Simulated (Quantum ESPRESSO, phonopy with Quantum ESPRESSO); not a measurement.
# Grüneisen parameters and expansion of CdF2 (Fm-3m), part 6 of 9

Wanted: mode Grüneisen parameters of CdF2 and a free-energy fit over volumes.

Quantum ESPRESSO 7.5; DFT LDA, scalar-relativistic, plane waves, GBRV ultrasoft pseudopotentials.

So far. Step 5 (Zone-centre response): The Born charges sum to zero within 9.4e-4 e; the rest is removed before use. Acoustic frequencies in this log differ from zero by the error of the sum rule, which ph.x does not impose. Step 6 (A displaced supercell): At this level the gap is 2.93 eV on the k-mesh of the self-consistent run, which can miss the band edges.

## (8) Phonons, V/V0 1

This step: DFT LDA, scalar-relativistic, plane waves, GBRV ultrasoft pseudopotentials (phonopy with Quantum ESPRESSO 4.10.0 / 7.5).

It took 5 min on 8 threads of Arm Neoverse N1, shared host.

Numbers from this step:

```
point group                              : m-3m
highest frequency                        : 412.4 cm⁻¹
Debye temperature from the second moment : 473 K
lowest frequency on the path             : 0 cm⁻¹
zero-point energy                        : 0.1298 eV/cell
```

Phonopy, LO-TO term from ph.x's tensors. Phonon branches along the path, in cm⁻¹:

| point | branch 1 | branch 2 | branch 3 | branch 4 | branch 5 | branch 6 | branch 7 | branch 8 | branch 9 |
| --- | --- | --- | --- | --- | --- | --- | --- | --- | --- |
| Γ | 0 | 0 | 0 | 240 | 240 | 318 | 318 | 318 | 391 |
| halfway | 68 | 68 | 147 | 206 | 206 | 246 | 348 | 348 | 401 |
| X | 111 | 111 | 123 | 160 | 160 | 200 | 366 | 366 | 412 |
| halfway | 110 | 122 | 123 | 170 | 173 | 200 | 361 | 364 | 409 |
| U | 107 | 134 | 144 | 169 | 195 | 227 | 348 | 359 | 401 |
| jump to K | 107 | 134 | 144 | 169 | 195 | 227 | 348 | 359 | 401 |
| halfway | 77 | 81 | 145 | 200 | 278 | 284 | 311 | 337 | 382 |
| Γ | 0 | 0 | 0 | 240 | 240 | 318 | 318 | 318 | 391 |
| halfway | 64 | 64 | 129 | 248 | 248 | 314 | 314 | 314 | 376 |
| L | 88 | 88 | 188 | 267 | 267 | 300 | 300 | 307 | 361 |
| halfway | 100 | 124 | 175 | 184 | 218 | 296 | 296 | 358 | 384 |
| W | 120 | 121 | 155 | 155 | 174 | 290 | 290 | 381 | 398 |
| halfway | 116 | 120 | 125 | 167 | 180 | 215 | 347 | 372 | 407 |
| X | 111 | 111 | 123 | 160 | 160 | 200 | 366 | 366 | 412 |

The phonon branches as a text plot (rows in cm⁻¹):

```
    404 |    **************                              ********
    387 |****              *****************          ******
    369 |         *******                   ********** **   *****
    352 |     ****      ******                       **      **
    335 |  ***             *  *****                 *
    318 |**                 **  ****************  **        *
    301 |  **                 ** **            *********   *
    284 |    *              **  *                       ***
    266 |                     ** **            *****       *
    249 |     **           ***     ***   ******   ***       *
    232 |****             *        ******           **
    215 |    *  **       * *     **                  **      *
    198 |     **** ****** *     *                      *      ***
    180 |         *    ***    **               ******** *******
    163 |       ********  ******                       **********
    146 |     **         ***    *            **         ** **
    129 |          ******** **              *         ** *** ****
    112 |    *     ********   ** **                  * **********
     95 |         *        *****           *    *******
     77 |  **   **              *  **        ***
     60 |    ***                 **      ** *
     43 | ***                      ***  ****
     26 | *                          *  *
      9 |*                            **
         Γ           X  U|K            Γ         L        W     X
```

Harmonic. Thermo, by row:

| T (K) | F_vib (meV/atom) | S (J/mol-atom/K) | C_V (J/mol-atom/K) |
| --- | --- | --- | --- |
| 0 | 43.27 | 0 | 0 |
| 50 | 42.99 | 1.938 | 4.42 |
| 100 | 40.65 | 7.314 | 11.66 |
| 150 | 35.36 | 13.05 | 16.57 |
| 200 | 27.22 | 18.25 | 19.44 |
| 250 | 16.56 | 22.79 | 21.13 |
| 300 | 3.7 | 26.74 | 22.17 |
| 350 | -11.07 | 30.21 | 22.84 |
| 400 | -27.54 | 33.29 | 23.3 |
| 450 | -45.52 | 36.06 | 23.63 |
| 500 | -64.87 | 38.56 | 23.87 |
| 550 | -85.45 | 40.84 | 24.05 |
| 600 | -107.2 | 42.94 | 24.19 |
| 650 | -129.9 | 44.88 | 24.3 |
| 700 | -153.7 | 46.69 | 24.38 |
| 750 | -178.3 | 48.37 | 24.45 |
| 800 | -203.8 | 49.95 | 24.51 |
| 850 | -230.1 | 51.44 | 24.56 |
| 900 | -257.1 | 52.84 | 24.6 |
| 950 | -284.8 | 54.17 | 24.64 |
| 1000 | -313.2 | 55.44 | 24.66 |

The modes has structure finer than the step of the table below, so its rows give means over 20 cm⁻¹, whole bins alone (the curve runs from -10 to 435 cm⁻¹). Peaks (cm⁻¹: height): Cd 104.7: 0.0359, 174.6: 0.0351; F 127.0: 0.0103, 216.5: 0.0213, 328.4: 0.0300, 361.9: 0.0304, 387.1: 0.0316.

Phonopy on the run's constants, 19x19x19 mesh, Gaussian sigma 3.2 cm⁻¹. Modes against wavenumber; means over each step; values in 1/cm⁻¹/cell:

| wavenumber (cm⁻¹) | Cd | F |
| --- | --- | --- |
| 0 | 3.0e-5 | 1.0e-5 |
| 20 | 6.4e-4 | 2.1e-4 |
| 40 | 0.00252 | 7.4e-4 |
| 60 | 0.00676 | 0.00166 |
| 80 | 0.0185 | 0.00321 |
| 100 | 0.0341 | 0.00412 |
| 120 | 0.0197 | 0.00625 |
| 140 | 0.0111 | 0.00826 |
| 160 | 0.0174 | 0.0104 |
| 180 | 0.0227 | 0.0178 |
| 200 | 0.00380 | 0.0188 |
| 220 | 0.00227 | 0.0205 |
| 240 | 0.00203 | 0.0203 |
| 260 | 0.00125 | 0.0183 |
| 280 | 9.5e-4 | 0.0149 |
| 300 | 0.00112 | 0.0200 |
| 320 | 9.2e-4 | 0.0268 |
| 340 | 7.8e-4 | 0.0280 |
| 360 | 7.9e-4 | 0.0290 |
| 380 | 0.00172 | 0.0272 |
| 400 | 8.5e-4 | 0.0221 |
| 420 | 1.5e-5 | 0.00137 |

No LO-TO term. The modes at Γ (shares of kinetic energy by element, %):

| mode | frequency (cm⁻¹) | symmetry | Cd % | F % |
| --- | --- | --- | --- | --- |
| 1 | 0.0 | T1u | 75 | 25 |
| 2 | 0.0 | T1u | 75 | 25 |
| 3 | 0.0 | T1u | 75 | 25 |
| 4 | 240.0 | T1u | 25 | 75 |
| 5 | 240.0 | T1u | 25 | 75 |
| 6 | 240.0 | T1u | 25 | 75 |
| 7 | 318.4 | T2g | 0 | 100 |
| 8 | 318.4 | T2g | 0 | 100 |
| 9 | 318.4 | T2g | 0 | 100 |

Displacements in mode 5 (240.0 cm⁻¹), the largest set to 1:
```
Cd1  0.09  0.10 -0.34
F2  -0.25 -0.30  1.00
F3  -0.25 -0.30  1.00
```

Displacements in mode 8 (318.4 cm⁻¹), the largest set to 1:
```
Cd1  0.00  0.00  0.00
F2   0.01 -0.39  1.00
F3  -0.01  0.39 -1.00
```

No mode is imaginary beyond numerical noise along the path.

The time given is that of the 2 pw.x runs on displaced cells behind this step.

## (9) Ground state at this cell, V/V0 1.015

A tight ground state at this cell gives the energy of this member; its pressure is the stress at this cutoff, which can carry an offset from the finite basis.

This step: DFT LDA, scalar-relativistic, plane waves, GBRV ultrasoft pseudopotentials (Quantum ESPRESSO 7.5).

System of this step: CdF2. Symmetry: Fm-3m, No. 225, cubic system. Conventional cell: a = 5.334 Å, b = 5.334 Å, c = 5.334 Å, α = 90.00°, β = 90.00°, γ = 90.00°. Nearest to Cd lie 8 F at 2.31 Å. Nearest to F lie 4 Cd at 2.31 Å. Farther neighbours and most contacts between anions are not listed.

File scf.in:

```
&CONTROL
  calculation = 'scf'
  prefix      = 'x'
  outdir      = './tmp'
  pseudo_dir  = './pseudo'
  tprnfor     = .true.
  tstress     = .true.
/
&SYSTEM
  ibrav       = 0
  nat         = 3
  ntyp        = 2
  ecutwfc     = 45.0
  ecutrho     = 270.0
  occupations = 'fixed'
  nbnd        = 15
/
&ELECTRONS
  conv_thr         = 1.0d-12
  mixing_beta      = 0.7
  electron_maxstep = 100
/
ATOMIC_SPECIES
 Cd    112.4140  Cd.upf
 F      18.9984  F.upf
CELL_PARAMETERS angstrom
     0.000000000    2.666924480    2.666924480
     2.666924480    0.000000000    2.666924480
     2.666924480    2.666924480    0.000000000
ATOMIC_POSITIONS crystal
 Cd     0.000000000   0.000000000   0.000000000
 F      0.250000000   0.250000000   0.250000000
 F      0.750000000   0.750000000   0.750000000
K_POINTS automatic
 8 8 8 0 0 0
```

Run with:

```sh
OMP_NUM_THREADS=1 mpirun -n 8 pw.x -nk 8 -in scf.in > scf.out
```

Log:

```text
[banner, memory and clock lines left out]
Program PWSCF v.7.5

     Message from routine setup:
     using ibrav=0 with symmetry is DISCOURAGED, use correct ibrav instead

     G-vector sticks info

     bravais-lattice index     =            0
     lattice parameter (alat)  =       7.1273  a.u.
     unit-cell volume          =     256.0111 (a.u.)^3
     number of atoms/cell      =            3
     number of atomic types    =            2
     number of electrons       =        26.00
[...]
Total force =     0.000000     Total SCF correction =     0.000000

     Computing stress (Cartesian axis) and pressure

     negative rho (up, down):  2.082E-02 0.000E+00
          total   stress  (Ry/bohr**3)                   (kbar)     P=      -17.49
  -0.00011888  -0.00000000   0.00000000          -17.49       -0.00        0.00
  -0.00000000  -0.00011888   0.00000000           -0.00      -17.49        0.00
   0.00000000   0.00000000  -0.00011888            0.00        0.00      -17.49

     XML data file, charge density, pseudopotentials, collected wavefunctions
[key lines of the parts left out:]
!    total energy              =    -211.79224332 Ry
convergence has been achieved in  11 iterations
```

Elapsed: 4.2 s, on 8 MPI ranks; 32 s of CPU time.

At this level the gap is 2.86 eV on the k-mesh of the self-consistent run, which can miss the band edges.

## (10) Born charges and dielectric tensor

In a polar crystal the Born charges and ε∞ give the long-range dipole term that a finite supercell misses. They are those of this k-mesh and were not tested on a denser one; where the gap is small they converge slowly, and the LO modes with them.

File ph.in:

```
phonons
&INPUTPH
  prefix = 'x'
  outdir = './tmp'
  fildyn = 'x.dyn'
  tr2_ph = 1.0d-18
  epsil  = .true.
/
0.000000000 0.000000000 0.000000000
```

scf.in is that of step 9.

Run with:

```sh
OMP_NUM_THREADS=1 mpirun -n 8 ph.x -nk 8 -in ph.in > ph.out
```

Log:

```text
[banner, memory and clock lines left out]
Program PHONON v.7.5

     ./tmp/x.save/

     IMPORTANT: XC functional enforced from input :
     Exchange-correlation= PZ
                           (   1   1   0   0   0   0   0)
     Any further DFT definition will be discarded
     Please, verify this is what you really want

     G-vector sticks info

     negative rho (up, down):  2.082E-02 0.000E+00
     Reading collected, re-writing distributed wavefunctions in ./tmp/

     Number and degeneracy of irreps per q-point
       N         xq(1)         xq(2)         xq(3)   N irreps
[...]
freq (    1) =      -0.340873 [THz] =     -11.370299 [cm-1]
     freq (    2) =      -0.340873 [THz] =     -11.370299 [cm-1]
     freq (    3) =      -0.340873 [THz] =     -11.370299 [cm-1]
[...]
freq (    8) =       9.265420 [THz] =     309.061153 [cm-1]
     freq (    9) =       9.265420 [THz] =     309.061153 [cm-1]
 **************************************************************************

     Mode symmetry, O_h (m-3m)  point group:

     freq (   1-   3) =        -11.4  [cm-1]   --> T_1u G_15  G_4- I
     freq (   4-   6) =        229.1  [cm-1]   --> T_1u G_15  G_4- I
     freq (   7-   9) =        309.1  [cm-1]   --> T_2g G_25' G_5+ R
```

Elapsed: 79 s, on 8 MPI ranks; 11 min of CPU time.

The Born charges sum to zero within 9.3e-4 e; the rest is removed before use. Acoustic frequencies in this log differ from zero by the error of the sum rule, which ph.x does not impose.

## (11) Forces on a displaced cell

One atom (for the harmonic constants) or a pair of atoms (for the cubic ones) is moved by a few hundredths of an ångström; the forces on all atoms give a column of force constants. The threshold is tight because the forces are small.

System of this step: CdF2. The structure is orthorhombic, space group Imm2 (No. 44). The conventional cell has a = 7.543 Å, b = 10.668 Å, c = 7.543 Å, α = 90.00°, β = 90.00°, γ = 90.00°. Nearest to Cd lie 8 F at 2.29 to 2.33 Å. Nearest to Cd lie 8 F at 2.31 Å. Cd has 8 F at 2.31 Å nearest. Nearest to F lie 4 Cd at 2.29 to 2.31 Å. Farther neighbours and most contacts between anions are not listed.

File disp-00001.in:

```
&CONTROL
  calculation = 'scf'
  prefix      = 'x'
  outdir      = './tmp'
  pseudo_dir  = './pseudo'
  tprnfor     = .true.
  disk_io     = 'none'
/
&SYSTEM
  ibrav       = 0
  nat         = 24
  ntyp        = 2
  ecutwfc     = 45.0
  ecutrho     = 270.0
  occupations = 'fixed'
  nbnd        = 106
/
&ELECTRONS
  conv_thr         = 1.0d-11
  mixing_beta      = 0.7
  electron_maxstep = 100
/
ATOMIC_SPECIES
 Cd    112.4140  Cd.upf
 F      18.9984  F.upf
CELL_PARAMETERS angstrom
     0.000000000    5.333848959    5.333848959
     5.333848959    0.000000000    5.333848959
     5.333848959    5.333848959    0.000000000
ATOMIC_POSITIONS crystal
 Cd     0.002651394   0.000000000   0.000000000
 Cd     0.500000000   0.000000000   0.000000000
 Cd     0.000000000   0.500000000   0.000000000
 Cd     0.500000000   0.500000000   0.000000000
 Cd     0.000000000   0.000000000   0.500000000
 Cd     0.500000000   0.000000000   0.500000000
 Cd     0.000000000   0.500000000   0.500000000
 Cd     0.500000000   0.500000000   0.500000000
 F      0.125000000   0.125000000   0.125000000
 F      0.625000000   0.125000000   0.125000000
 F      0.125000000   0.625000000   0.125000000
 F      0.625000000   0.625000000   0.125000000
 F      0.125000000   0.125000000   0.625000000
 F      0.625000000   0.125000000   0.625000000
 F      0.125000000   0.625000000   0.625000000
 F      0.625000000   0.625000000   0.625000000
 F      0.375000000   0.375000000   0.375000000
 F      0.875000000   0.375000000   0.375000000
 F      0.375000000   0.875000000   0.375000000
 F      0.875000000   0.875000000   0.375000000
 F      0.375000000   0.375000000   0.875000000
 F      0.875000000   0.375000000   0.875000000
 F      0.375000000   0.875000000   0.875000000
 F      0.875000000   0.875000000   0.875000000
K_POINTS automatic
 3 3 3 0 0 0
```

Run with:

```sh
OMP_NUM_THREADS=1 mpirun -n 4 pw.x -nk 4 -in disp-00001.in > disp-00001.out
```

Log:

```text
[banner, memory and clock lines left out]
Program PWSCF v.7.5

     Message from routine setup:
     using ibrav=0 with symmetry is DISCOURAGED, use correct ibrav instead

     G-vector sticks info

     bravais-lattice index     =            0
     lattice parameter (alat)  =      14.2546  a.u.
     unit-cell volume          =    2048.0886 (a.u.)^3
     number of atoms/cell      =           24
     number of atomic types    =            2
     number of electrons       =       208.00
[...]
atom    1 type  1   force =    -0.00000000   -0.00472088   -0.00472088
     atom    2 type  1   force =     0.00000000    0.00146489    0.00146489
     atom    3 type  1   force =     0.00075644   -0.00057126    0.00070846
[...]
atom   23 type  2   force =    -0.00056182    0.00076386    0.00076386
     atom   24 type  2   force =     0.00044380    0.00065730    0.00065730

     Total force =     0.007762     Total SCF correction =     0.000001
     Message from routine punch:
     Nothing written, as per user request (disk_io='none')
[key lines of the parts left out:]
!    total energy              =   -1694.33786426 Ry
convergence has been achieved in  13 iterations
```

It took 3.4 min on 4 MPI ranks.

## (12) Lattice dynamics at this volume, V/V0 1.015

This step: DFT LDA, scalar-relativistic, plane waves, GBRV ultrasoft pseudopotentials (phonopy with Quantum ESPRESSO 4.10.0 / 7.5).

Run time: 5.1 min. Hardware: 8 threads.

No mode is imaginary beyond numerical noise along the path. The highest zone-centre mode (no LO–TO term) moved by -2.8 % for a volume change of +1.5 %.

The time given is that of the 2 pw.x runs on displaced cells behind this step.

## (13) Ground state at this cell, V/V0 0.985

A tight ground state at this cell gives the energy of this member; its pressure is the stress at this cutoff, which can carry an offset from the finite basis.

This step: DFT LDA, scalar-relativistic, plane waves, GBRV ultrasoft pseudopotentials (Quantum ESPRESSO 7.5).

System of this step: CdF2. It takes space group Fm-3m (No. 225, cubic). The conventional cell has a = 5.281 Å, b = 5.281 Å, c = 5.281 Å, α = 90.00°, β = 90.00°, γ = 90.00°. Nearest to Cd lie 8 F at 2.29 Å. Nearest to F lie 4 Cd at 2.29 Å. Farther neighbours and most contacts between anions are not listed.

Edit scf.in of step 10 so:

```diff
@@ -26,5 +26,5 @@
 CELL_PARAMETERS angstrom
-     0.000000000    2.666924480    2.666924480
-     2.666924480    0.000000000    2.666924480
-     2.666924480    2.666924480    0.000000000
+     0.000000000    2.640386157    2.640386157
+     2.640386157    0.000000000    2.640386157
+     2.640386157    2.640386157    0.000000000
 ATOMIC_POSITIONS crystal
```

Run with:

```sh
OMP_NUM_THREADS=1 mpirun -n 8 pw.x -nk 8 -in scf.in > scf.out
```

Log:

```text
[banner, memory and clock lines left out]
Program PWSCF v.7.5

     Message from routine setup:
     using ibrav=0 with symmetry is DISCOURAGED, use correct ibrav instead

     G-vector sticks info

     bravais-lattice index     =            0
     lattice parameter (alat)  =       7.0564  a.u.
     unit-cell volume          =     248.4442 (a.u.)^3
     number of atoms/cell      =            3
     number of atomic types    =            2
     number of electrons       =        26.00
[...]
Total force =     0.000000     Total SCF correction =     0.000000

     Computing stress (Cartesian axis) and pressure

     negative rho (up, down):  2.069E-02 0.000E+00
          total   stress  (Ry/bohr**3)                   (kbar)     P=       20.72
   0.00014085   0.00000000   0.00000000           20.72        0.00        0.00
   0.00000000   0.00014085   0.00000000            0.00       20.72        0.00
   0.00000000   0.00000000   0.00014085            0.00        0.00       20.72

     XML data file, charge density, pseudopotentials, collected wavefunctions
[key lines of the parts left out:]
!    total energy              =    -211.79216609 Ry
convergence has been achieved in  11 iterations
```

It took 4 s on 8 MPI ranks.

The run ends at a pressure of 2.07 GPa.

## (14) Zone-centre response

In a polar crystal the Born charges and ε∞ give the long-range dipole term that a finite supercell misses. They are those of this k-mesh and were not tested on a denser one; where the gap is small they converge slowly, and the LO modes with them.

ph.in is that of step 10.

scf.in is that of step 13.

Run with:

```sh
OMP_NUM_THREADS=1 mpirun -n 8 ph.x -nk 8 -in ph.in > ph.out
```

Log:

```text
[banner, memory and clock lines left out]
Program PHONON v.7.5

     ./tmp/x.save/

     IMPORTANT: XC functional enforced from input :
     Exchange-correlation= PZ
                           (   1   1   0   0   0   0   0)
     Any further DFT definition will be discarded
     Please, verify this is what you really want

     G-vector sticks info

     negative rho (up, down):  2.069E-02 0.000E+00
     Reading collected, re-writing distributed wavefunctions in ./tmp/

     Number and degeneracy of irreps per q-point
       N         xq(1)         xq(2)         xq(3)   N irreps
[...]
freq (    1) =      -0.236153 [THz] =      -7.877203 [cm-1]
     freq (    2) =      -0.236153 [THz] =      -7.877203 [cm-1]
     freq (    3) =      -0.236153 [THz] =      -7.877203 [cm-1]
[...]
freq (    8) =       9.805208 [THz] =     327.066521 [cm-1]
     freq (    9) =       9.805208 [THz] =     327.066521 [cm-1]
 **************************************************************************

     Mode symmetry, O_h (m-3m)  point group:

     freq (   1-   3) =         -7.9  [cm-1]   --> T_1u G_15  G_4- I
     freq (   4-   6) =        250.0  [cm-1]   --> T_1u G_15  G_4- I
     freq (   7-   9) =        327.1  [cm-1]   --> T_2g G_25' G_5+ R
```

It took 79 s on 8 MPI ranks; 10 min of CPU time.

ε∞:

```
2.92 0.00 0.00
0.00 2.92 0.00
0.00 0.00 2.92
```

The Born charges sum to zero within 9.5e-4 e; the rest is removed before use. Acoustic frequencies in this log differ from zero by the error of the sum rule, which ph.x does not impose.

## (15) A displaced supercell

One atom (for the harmonic constants) or a pair of atoms (for the cubic ones) is moved by a few hundredths of an ångström; the forces on all atoms give a column of force constants. The threshold is tight because the forces are small.

System of this step: CdF2. The structure is orthorhombic, space group Imm2 (No. 44). Conventional cell: a = 7.468 Å, b = 10.562 Å, c = 7.468 Å, α = 90.00°, β = 90.00°, γ = 90.00°. Nearest to Cd lie 8 F at 2.27 to 2.30 Å. Cd has 8 F at 2.29 Å nearest. Nearest to F lie 4 Cd at 2.27 to 2.29 Å. Farther neighbours and most contacts between anions are not listed.

Edit disp-00001.in of step 11 so:

```diff
@@ -26,7 +26,7 @@
 CELL_PARAMETERS angstrom
-     0.000000000    5.333848959    5.333848959
-     5.333848959    0.000000000    5.333848959
-     5.333848959    5.333848959    0.000000000
+     0.000000000    5.280772314    5.280772314
+     5.280772314    0.000000000    5.280772314
+     5.280772314    5.280772314    0.000000000
 ATOMIC_POSITIONS crystal
- Cd     0.002651394   0.000000000   0.000000000
+ Cd     0.002678043   0.000000000   0.000000000
  Cd     0.500000000   0.000000000   0.000000000
```

Run with:

```sh
OMP_NUM_THREADS=1 mpirun -n 4 pw.x -nk 4 -in disp-00001.in > disp-00001.out
```

Log:

```text
[banner, memory and clock lines left out]
Program PWSCF v.7.5

     Message from routine setup:
     using ibrav=0 with symmetry is DISCOURAGED, use correct ibrav instead

     G-vector sticks info

     bravais-lattice index     =            0
     lattice parameter (alat)  =      14.1127  a.u.
     unit-cell volume          =    1987.5539 (a.u.)^3
     number of atoms/cell      =           24
     number of atomic types    =            2
     number of electrons       =       208.00
[...]
atom    1 type  1   force =     0.00000000   -0.00537463   -0.00537463
     atom    2 type  1   force =    -0.00000000    0.00151730    0.00151730
     atom    3 type  1   force =     0.00078583   -0.00057839    0.00073132
[...]
atom   23 type  2   force =    -0.00076610    0.00094032    0.00094032
     atom   24 type  2   force =     0.00063338    0.00082329    0.00082329

     Total force =     0.008785     Total SCF correction =     0.000001
     Message from routine punch:
     Nothing written, as per user request (disk_io='none')
[key lines of the parts left out:]
!    total energy              =   -1694.33714798 Ry
convergence has been achieved in  13 iterations
```

The job ended after 3.5 min (4 MPI ranks).

[end of part 6 of 9]

[Logs are printed without paths, hosts, clocks, repeated set-up lines and the standing remarks that a program may print on its own settings, such as how far it seeks lower states.]

[Hosts, paths, dates, database ids (printed as entryN), source tags and the programs' standing remarks are cut or masked in the printed files.]

[A step with changed settings may run another functional than the one named; its input shows which.]

[Of the runs on displaced cells, only some may be shown.]
